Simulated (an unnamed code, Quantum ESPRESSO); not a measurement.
# Band line-up of the InP/MgSe(110) superlattice, 5 + 5 layers, a = 5.855 Å, part 4 of 7

Aim: valence and conduction offsets of the InP/MgSe(110) superlattice, 5 + 5 layers, a = 5.855 Å from the line-up of mean potentials.

Quantum ESPRESSO 7.5; plane-wave DFT, LDA, GBRV ultrasoft pseudopotentials; cross-check by the unnamed code with PAW datasets.

So far. Step 3 (SCF with pw.x of bulk InP): The run needed 8 iterations to bring the estimated error under 1e-07 Ry. Step 6 (Planar and running averages of bulk InP): In a crystal the running mean should be flat; that of average.x keeps a ripple of 0.26 eV. The line-up therefore uses an exact Fourier window on the same potential.

## (8) Band structure of bulk MgSe

File b.bands.in:

```
&control
  prefix = 'b.bands'
  outdir = './out'
  pseudo_dir = './pseudo'
  calculation = 'bands'
/
&system
  ibrav = 0
  nat = 4
  ntyp = 2
  ecutwfc = 40
  ecutrho = 200
  occupations = 'smearing'
  smearing = 'fd'
  degauss = 0.002
  nbnd = 24
/
&electrons
  conv_thr = 1e-07
  mixing_beta = 0.5
  electron_maxstep = 120
/
ATOMIC_SPECIES
  Mg  24.3050  mg_lda_v1.4.uspp.F.UPF
  Se  78.9710  se_lda_v1.uspp.F.UPF
CELL_PARAMETERS angstrom
  5.85500000000000 0.00000000000000 0.00000000000000
  0.00000000000000 4.14011020384724 0.00000000000000
  0.00000000000000 0.00000000000000 4.14011020384724
ATOMIC_POSITIONS crystal
  Mg  0.000000000000 0.000000000000 0.000000000000
  Se  0.250000000000 0.500000000000 0.000000000000
  Mg  0.500000000000 0.500000000000 0.500000000000
  Se  0.750000000000 0.000000000000 0.500000000000
K_POINTS crystal_b
6
  0.0000000000 0.0000000000 0.0000000000 20
  1.0000000000 0.0000000000 0.0000000000 1
  0.0000000000 0.0000000000 0.0000000000 20
  0.5000000000 0.0000000000 0.5000000000 1
  0.0000000000 0.0000000000 0.0000000000 20
  0.0000000000 0.5000000000 0.5000000000 1
```

On the command line:

```sh
cp -r out/b.save out/b.bands.save
cp out/b.xml out/b.bands.xml
OMP_NUM_THREADS=1 mpirun -n 4 pw.x -nk 4 -in b.bands.in > b.bands.out
```

What it wrote:

```text
[banner, memory and clock lines left out]
Program PWSCF v.7.5 starts

          URL

     Atomic positions and unit cell read from directory:
     ./out/b.bands.save/

     Found identity + ( -0.5000 -0.5000 -0.5000) symmetry
     This is a supercell, fractional translations are disabled
     Message from routine setup:
     using ibrav=0 with symmetry is DISCOURAGED, use correct ibrav instead

     G-vector sticks info

     bravais-lattice index     =            0
     lattice parameter (alat)  =      11.0643  a.u.
     unit-cell volume          =     677.2473 (a.u.)^3
     number of atoms/cell      =            4
     number of atomic types    =            2
     number of electrons       =        32.00
     number of Kohn-Sham states=           24
     kinetic-energy cutoff     =      40.0000  Ry
     charge density cutoff     =     200.0000  Ry
     Exchange-correlation= SLA  PZ   NOGX NOGC
                           (   1   1   0   0   0   0   0)

     celldm(1)=  11.064346  celldm(2)=   0.000000  celldm(3)=   0.000000
     celldm(4)=   0.000000  celldm(5)=   0.000000  celldm(6)=   0.000000

     crystal axes: (cart. coord. in units of alat)
               a(1) = (   1.000000   0.000000   0.000000 )
               a(2) = (   0.000000   0.707107   0.000000 )
               a(3) = (   0.000000   0.000000   0.707107 )

     reciprocal axes: (cart. coord. in units 2 pi/alat)
               b(1) = (  1.000000  0.000000  0.000000 )
               b(2) = (  0.000000  1.414214  0.000000 )
               b(3) = (  0.000000  0.000000  1.414214 )

     PseudoPot. # 1 for Mg read from file:
     ./pseudo/mg_lda_v1.4.uspp.F.UPF
     Pseudo is Ultrasoft, Zval = 10.0
     Generated by new atomic code, or converted to UPF format
     Using radial grid of  821 points,  7 beta functions with:
                l(1) =   0
                l(2) =   0
                l(3) =   0
                l(4) =   1
                l(5) =   1
                l(6) =   2
                l(7) =   2
     Q(r) pseudized with  8 coefficients,  rinner =    1.200   1.200   1.200
                                                       1.200   1.200

     PseudoPot. # 2 for Se read from file:
     ./pseudo/se_lda_v1.uspp.F.UPF
     Pseudo is Ultrasoft + core correction, Zval =  6.0
     Generated by new atomic code, or converted to UPF format
     Using radial grid of  877 points,  6 beta functions with:
                l(1) =   0
                l(2) =   0
                l(3) =   1
                l(4) =   1
                l(5) =   2
                l(6) =   2
     Q(r) pseudized with  8 coefficients,  rinner =    1.300   1.300   1.300
                                                       1.300   1.300

     atomic species   valence    mass     pseudopotential
     Mg               10.00    24.30500     Mg( 1.00)
     Se                6.00    78.97100     Se( 1.00)

      8 Sym. Ops. (no inversion) found

   Cartesian axes

     site n.     atom                  positions (alat units)
         1        Mg     tau(   1) = (   0.0000000   0.0000000   0.0000000  )
         2        Se     tau(   2) = (   0.2500000   0.3535534   0.0000000  )
         3        Mg     tau(   3) = (   0.5000000   0.3535534   0.3535534  )
         4        Se     tau(   4) = (   0.7500000   0.0000000   0.3535534  )

     number of k points=    63  Fermi-Dirac smearing, width (Ry)=  0.0020
                       cart. coord. in units 2pi/alat
        k(    1) = (   0.0000000   0.0000000   0.0000000), wk =   0.0317460
        k(    2) = (   0.0500000   0.0000000   0.0000000), wk =   0.0317460
        k(    3) = (   0.1000000   0.0000000   0.0000000), wk =   0.0317460
        k(    4) = (   0.1500000   0.0000000   0.0000000), wk =   0.0317460
        k(    5) = (   0.2000000   0.0000000   0.0000000), wk =   0.0317460
        k(    6) = (   0.2500000   0.0000000   0.0000000), wk =   0.0317460
        k(    7) = (   0.3000000   0.0000000   0.0000000), wk =   0.0317460
        k(    8) = (   0.3500000   0.0000000   0.0000000), wk =   0.0317460
        k(    9) = (   0.4000000   0.0000000   0.0000000), wk =   0.0317460
        k(   10) = (   0.4500000   0.0000000   0.0000000), wk =   0.0317460
        k(   11) = (   0.5000000   0.0000000   0.0000000), wk =   0.0317460
        k(   12) = (   0.5500000   0.0000000   0.0000000), wk =   0.0317460
        k(   13) = (   0.6000000   0.0000000   0.0000000), wk =   0.0317460
        k(   14) = (   0.6500000   0.0000000   0.0000000), wk =   0.0317460
        k(   15) = (   0.7000000   0.0000000   0.0000000), wk =   0.0317460
        k(   16) = (   0.7500000   0.0000000   0.0000000), wk =   0.0317460
        k(   17) = (   0.8000000   0.0000000   0.0000000), wk =   0.0317460
        k(   18) = (   0.8500000   0.0000000   0.0000000), wk =   0.0317460
        k(   19) = (   0.9000000   0.0000000   0.0000000), wk =   0.0317460
        k(   20) = (   0.9500000   0.0000000   0.0000000), wk =   0.0317460
        k(   21) = (   1.0000000   0.0000000   0.0000000), wk =   0.0317460
        k(   22) = (   0.0000000   0.0000000   0.0000000), wk =   0.0317460
        k(   23) = (   0.0250000   0.0000000   0.0353553), wk =   0.0317460
        k(   24) = (   0.0500000   0.0000000   0.0707107), wk =   0.0317460
        k(   25) = (   0.0750000   0.0000000   0.1060660), wk =   0.0317460
        k(   26) = (   0.1000000   0.0000000   0.1414214), wk =   0.0317460
        k(   27) = (   0.1250000   0.0000000   0.1767767), wk =   0.0317460
        k(   28) = (   0.1500000   0.0000000   0.2121320), wk =   0.0317460
        k(   29) = (   0.1750000   0.0000000   0.2474874), wk =   0.0317460
        k(   30) = (   0.2000000   0.0000000   0.2828427), wk =   0.0317460
        k(   31) = (   0.2250000   0.0000000   0.3181981), wk =   0.0317460
        k(   32) = (   0.2500000   0.0000000   0.3535534), wk =   0.0317460
        k(   33) = (   0.2750000   0.0000000   0.3889087), wk =   0.0317460
        k(   34) = (   0.3000000   0.0000000   0.4242641), wk =   0.0317460
        k(   35) = (   0.3250000   0.0000000   0.4596194), wk =   0.0317460
        k(   36) = (   0.3500000   0.0000000   0.4949747), wk =   0.0317460
        k(   37) = (   0.3750000   0.0000000   0.5303301), wk =   0.0317460
        k(   38) = (   0.4000000   0.0000000   0.5656854), wk =   0.0317460
        k(   39) = (   0.4250000   0.0000000   0.6010408), wk =   0.0317460
        k(   40) = (   0.4500000   0.0000000   0.6363961), wk =   0.0317460
        k(   41) = (   0.4750000   0.0000000   0.6717514), wk =   0.0317460
        k(   42) = (   0.5000000   0.0000000   0.7071068), wk =   0.0317460
        k(   43) = (   0.0000000   0.0000000   0.0000000), wk =   0.0317460
[...]
k = 0.3500 0.0000 0.4950 (  2890 PWs)   bands (ev):

   -70.4356 -70.4353 -37.8744 -37.8742 -37.8732 -37.8731 -37.8729 -37.8728
    -8.2419  -8.0586  -0.1005   0.1863   2.1111   2.5258   2.7913   2.7913
     7.3440   7.9510   9.2430  10.2177  10.2177  10.6618  10.9373  11.4474

          k = 0.3750 0.0000 0.5303 (  2891 PWs)   bands (ev):

   -70.4356 -70.4353 -37.8745 -37.8743 -37.8731 -37.8731 -37.8729 -37.8728
    -8.2011  -8.0699  -0.1634   0.0359   2.2634   2.5799   2.7702   2.7702
     7.3300   7.8420   9.3079  10.1533  10.1533  10.4632  11.0560  11.5720

          k = 0.4000 0.0000 0.5657 (  2886 PWs)   bands (ev):

   -70.4356 -70.4353 -37.8745 -37.8744 -37.8731 -37.8731 -37.8729 -37.8728
    -8.1655  -8.0795  -0.2178  -0.0900   2.4074   2.6274   2.7525   2.7525
     7.3136   7.6845   9.4491  10.0973  10.0973  10.2967  11.1443  11.5949

          k = 0.4250 0.0000 0.6010 (  2904 PWs)   bands (ev):

   -70.4356 -70.4353 -37.8746 -37.8744 -37.8731 -37.8731 -37.8729 -37.8728
    -8.1365  -8.0871  -0.2618  -0.1897   2.5340   2.6666   2.7384   2.7384
     7.2980   7.5243   9.6247  10.0520  10.0520  10.1647  11.2047  11.5304

          k = 0.4500 0.0000 0.6364 (  2907 PWs)   bands (ev):

   -70.4356 -70.4353 -37.8746 -37.8745 -37.8731 -37.8730 -37.8729 -37.8728
    -8.1149  -8.0927  -0.2941  -0.2620   2.6337   2.6958   2.7282   2.7282
     7.2854   7.3915   9.8001  10.0186  10.0186  10.0689  11.2422  11.4191

          k = 0.4750 0.0000 0.6718 (  2921 PWs)   bands (ev):

   -70.4356 -70.4353 -37.8746 -37.8745 -37.8731 -37.8730 -37.8729 -37.8728
    -8.1017  -8.0961  -0.3138  -0.3057   2.6978   2.7138   2.7220   2.7220
     7.2773   7.3047   9.9374   9.9983   9.9983  10.0109  11.2622  11.3132

          k = 0.5000 0.0000 0.7071 (  2916 PWs)   bands (ev):

   -70.4356 -70.4353 -37.8746 -37.8745 -37.8731 -37.8730 -37.8729 -37.8728
    -8.0972  -8.0972  -0.3204  -0.3204   2.7199   2.7200   2.7200   2.7200
     7.2746   7.2746   9.9914   9.9914   9.9914   9.9914  11.2685  11.2685

          k = 0.0000 0.0000 0.0000 (  2887 PWs)   bands (ev):

   -70.4356 -70.4353 -37.8746 -37.8734 -37.8734 -37.8727 -37.8726 -37.8726
    -8.7206  -7.8933  -0.0204   1.9221   1.9221   3.1078   3.1078   3.1078
     5.6895   6.3255   7.8967  10.2226  10.2226  10.2226  13.4864  13.4864

          k = 0.0000 0.0354 0.0354 (  2889 PWs)   bands (ev):

   -70.4356 -70.4353 -37.8746 -37.8734 -37.8734 -37.8727 -37.8727 -37.8727
    -8.7162  -7.8931  -0.0128   1.9049   1.9127   3.0588   3.0983   3.0983
     5.7489   6.3582   7.9307  10.1925  10.2424  10.2424  13.3686  13.4968

          k = 0.0000 0.0707 0.0707 (  2891 PWs)   bands (ev):

   -70.4356 -70.4353 -37.8746 -37.8734 -37.8734 -37.8727 -37.8727 -37.8727
    -8.7029  -7.8926   0.0095   1.8550   1.8860   2.9242   3.0702   3.0702
     5.9140   6.4544   8.0310  10.1059  10.3012  10.3012  13.0668  13.5281

          k = 0.0000 0.1061 0.1061 (  2887 PWs)   bands (ev):

   -70.4356 -70.4353 -37.8745 -37.8735 -37.8734 -37.8728 -37.8727 -37.8727
    -8.6811  -7.8919   0.0464   1.7763   1.8456   2.7309   3.0249   3.0249
     6.1557   6.6094   8.1937   9.9727  10.3976  10.3976  12.6702  13.4993

          k = 0.0000 0.1414 0.1414 (  2875 PWs)   bands (ev):

   -70.4356 -70.4353 -37.8745 -37.8735 -37.8734 -37.8728 -37.8727 -37.8727
    -8.6509  -7.8909   0.0970   1.6748   1.7967   2.5041   2.9646   2.9646
     6.4447   6.8157   8.4128   9.8052  10.5290  10.5290  12.2423  12.9725

          k = 0.0000 0.1768 0.1768 (  2871 PWs)   bands (ev):

   -70.4356 -70.4353 -37.8745 -37.8735 -37.8734 -37.8729 -37.8728 -37.8728
    -8.6131  -7.8898   0.1601   1.5574   1.7448   2.2614   2.8919   2.8920
     6.7558   7.0637   8.6815   9.6157  10.6926  10.6926  11.8219  12.4401

          k = 0.0000 0.2121 0.2121 (  2883 PWs)   bands (ev):

   -70.4356 -70.4353 -37.8744 -37.8736 -37.8734 -37.8730 -37.8728 -37.8728
    -8.5682  -7.8887   0.2336   1.4316   1.6950   2.0143   2.8097   2.8098
     7.0651   7.3411   8.9927   9.4155  10.8850  10.8850  11.4378  11.9254

          k = 0.0000 0.2475 0.2475 (  2893 PWs)   bands (ev):

   -70.4356 -70.4353 -37.8744 -37.8736 -37.8735 -37.8731 -37.8729 -37.8728
    -8.5170  -7.8878   0.3137   1.3059   1.6519   1.7699   2.7210   2.7210
     7.3443   7.6306   9.2160   9.3395  11.1028  11.1028  11.1175  11.4501

          k = 0.0000 0.2828 0.2828 (  2901 PWs)   bands (ev):

   -70.4356 -70.4353 -37.8743 -37.8737 -37.8735 -37.8732 -37.8729 -37.8729
    -8.4605  -7.8870   0.3933   1.1912   1.5329   1.6187   2.6285   2.6285
     7.5563   7.9044   9.0295   9.7140  10.8931  11.0433  11.3429  11.3429

          k = 0.0000 0.3182 0.3182 (  2895 PWs)   bands (ev):

   -70.4356 -70.4353 -37.8743 -37.8737 -37.8736 -37.8733 -37.8730 -37.8730
    -8.3999  -7.8865   0.4580   1.1043   1.3066   1.5978   2.5350   2.5350
     7.6602   8.1152   8.8669  10.1023  10.7527  10.7995  11.0400  11.6021

          k = 0.0000 0.3536 0.3536 (  2875 PWs)   bands (ev):

   -70.4356 -70.4353 -37.8743 -37.8737 -37.8737 -37.8733 -37.8730 -37.8730
    -8.3364  -7.8863   0.4846   1.0702   1.0932   1.5907   2.4428   2.4428
     7.6383   8.1977   8.7277  10.3836  10.6436  10.7442  10.8586  11.8777

          k = 0.0000 0.3889 0.3889 (  2887 PWs)   bands (ev):

   -70.4356 -70.4353 -37.8743 -37.8738 -37.8737 -37.8733 -37.8731 -37.8731
    -8.2716  -7.8865   0.4580   0.8946   1.1043   1.5978   2.3539   2.3539
     7.5163   8.1152   8.5985  10.1023  10.7527  11.0400  11.0597  12.1670

          k = 0.0000 0.4243 0.4243 (  2889 PWs)   bands (ev):

   -70.4356 -70.4353 -37.8743 -37.8740 -37.8737 -37.8734 -37.8731 -37.8731
    -8.2068  -7.8870   0.3933   0.7122   1.1912   1.6187   2.2702   2.2702
     7.3392   7.9044   8.4712   9.7139  11.0433  11.3664  11.4713  12.4677

          k = 0.0000 0.4596 0.4596 (  2885 PWs)   bands (ev):

   -70.4356 -70.4353 -37.8744 -37.8741 -37.8737 -37.8734 -37.8732 -37.8732
    -8.1439  -7.8878   0.3137   0.5474   1.3059   1.6519   2.1931   2.1931
     7.1423   7.6306   8.3482   9.3395  11.4501  11.7401  11.9159  12.7768

          k = 0.0000 0.4950 0.4950 (  2883 PWs)   bands (ev):

   -70.4356 -70.4353 -37.8744 -37.8742 -37.8736 -37.8734 -37.8732 -37.8732
    -8.0846  -7.8887   0.2336   0.4014   1.4316   1.6950   2.1241   2.1241
     6.9479   7.3411   8.2345   8.9927  11.9254  12.1506  12.3570  13.0913

          k = 0.0000 0.5303 0.5303 (  2879 PWs)   bands (ev):

   -70.4356 -70.4353 -37.8745 -37.8743 -37.8736 -37.8734 -37.8733 -37.8732
    -8.0306  -7.8898   0.1601   0.2754   1.5574   1.7448   2.0640   2.0640
     6.7694   7.0637   8.1342   8.6815  12.4401  12.5749  12.7818  13.4066

          k = 0.0000 0.5657 0.5657 (  2891 PWs)   bands (ev):

   -70.4356 -70.4353 -37.8745 -37.8744 -37.8736 -37.8734 -37.8733 -37.8733
    -7.9836  -7.8909   0.0970   0.1705   1.6748   1.7967   2.0137   2.0137
     6.6152   6.8157   8.0500   8.4128  12.9725  12.9926  13.1749  13.7155

          k = 0.0000 0.6010 0.6010 (  2887 PWs)   bands (ev):

   -70.4356 -70.4353 -37.8745 -37.8745 -37.8735 -37.8734 -37.8733 -37.8733
    -7.9452  -7.8919   0.0464   0.0877   1.7763   1.8456   1.9740   1.9740
     6.4908   6.6094   7.9835   8.1937  13.3803  13.4993  13.5169  14.0062

          k = 0.0000 0.6364 0.6364 (  2896 PWs)   bands (ev):

   -70.4356 -70.4353 -37.8746 -37.8745 -37.8735 -37.8734 -37.8734 -37.8733
    -7.9167  -7.8926   0.0095   0.0279   1.8550   1.8860   1.9452   1.9453
     6.3997   6.4544   7.9354   8.0310  13.7077  13.7849  13.9838  14.2580

          k = 0.0000 0.6718 0.6718 (  2866 PWs)   bands (ev):

   -70.4356 -70.4353 -37.8746 -37.8746 -37.8735 -37.8734 -37.8734 -37.8733
    -7.8992  -7.8931  -0.0128  -0.0082   1.9049   1.9127   1.9279   1.9279
     6.3442   6.3582   7.9064   7.9307  13.9339  13.9567  14.3564  14.4376

          k = 0.0000 0.7071 0.7071 (  2856 PWs)   bands (ev):

   -70.4356 -70.4353 -37.8746 -37.8746 -37.8735 -37.8734 -37.8734 -37.8733
    -7.8933  -7.8933  -0.0204  -0.0203   1.9221   1.9221   1.9221   1.9221
     6.3255   6.3255   7.8967   7.8967  14.0160  14.0160  14.5044  14.5044

     XML data file, pseudopotentials, collected wavefunctions

```

This step gave:

| Property | Result |
| --- | --- |
| valence top, on the run's zero | 3.108 eV |
| conduction bottom, on the run's zero | 5.690 eV |
| gap by band count | 2.582 eV |

Band numbers count within the set of bands kept for display; the cell holds two formula units, so the X point along 001 folds onto the zone centre. The electronic bands at the labelled points (eV, zero at the Fermi level, which the smearing puts inside the gap; v1 is the highest filled band, c1 the lowest empty one):

| point | v4 | v3 | v2 | v1 | c1 | c2 | c3 | c4 |
| --- | --- | --- | --- | --- | --- | --- | --- | --- |
| L | -1.58 | -1.58 | -1.58 | -1.58 | 2.98 | 2.98 | 5.69 | 5.69 |
| halfway | -2.71 | -2.02 | -1.40 | -1.40 | 2.97 | 3.30 | 5.20 | 6.01 |
| Γ | -2.38 | -1.19 | -1.19 | -1.19 | 1.39 | 2.03 | 3.60 | 5.92 |
| halfway | -3.21 | -2.71 | -1.86 | -1.86 | 3.34 | 3.90 | 4.43 | 6.08 |
| X | -2.38 | -2.38 | -2.38 | -2.38 | 2.03 | 2.03 | 3.60 | 3.60 |

## (9) Potential by pp.x of bulk MgSe

File b.pot.in:

```
&inputpp
  prefix = 'b'
  outdir = './out'
  filplot = 'b.pot.dat'
  plot_num = 11
/
```

On the command line:

```sh
OMP_NUM_THREADS=1 mpirun -n 4 pp.x -in b.pot.in > b.pot.out
```

## (10) Macroscopic average of bulk MgSe

File b.avg.in:

```
1
b.pot.dat
1.0
40
3
7.8236744110
```

On the command line:

```sh
OMP_NUM_THREADS=1 average.x < b.avg.in > b.avg.out
```

Read from the output:

| Property | Result |
| --- | --- |
| average.x's running mean over the crystal, on the run's own zero | 1.136 eV |
| mean potential by an exact Fourier window over the crystal, on the run's own zero | 1.136 eV |

In a crystal the running mean should be flat; that of average.x keeps a ripple of 0.26 eV. The line-up therefore uses an exact Fourier window on the same potential.

[end of part 4 of 7]

[Logs are printed without paths, hosts, clocks, repeated set-up lines and the standing remarks that a program may print on its own settings, such as how far it seeks lower states.]

[Hosts, paths, dates, database ids (printed as entryN), source tags and the programs' standing remarks are cut or masked in the printed files.]

[Maps of the electrostatic potential energy from the unnamed code leave out the sawtooth potential of an applied field or a dipole correction, so their vacuum need not be flat; planar profiles and work functions include it.]
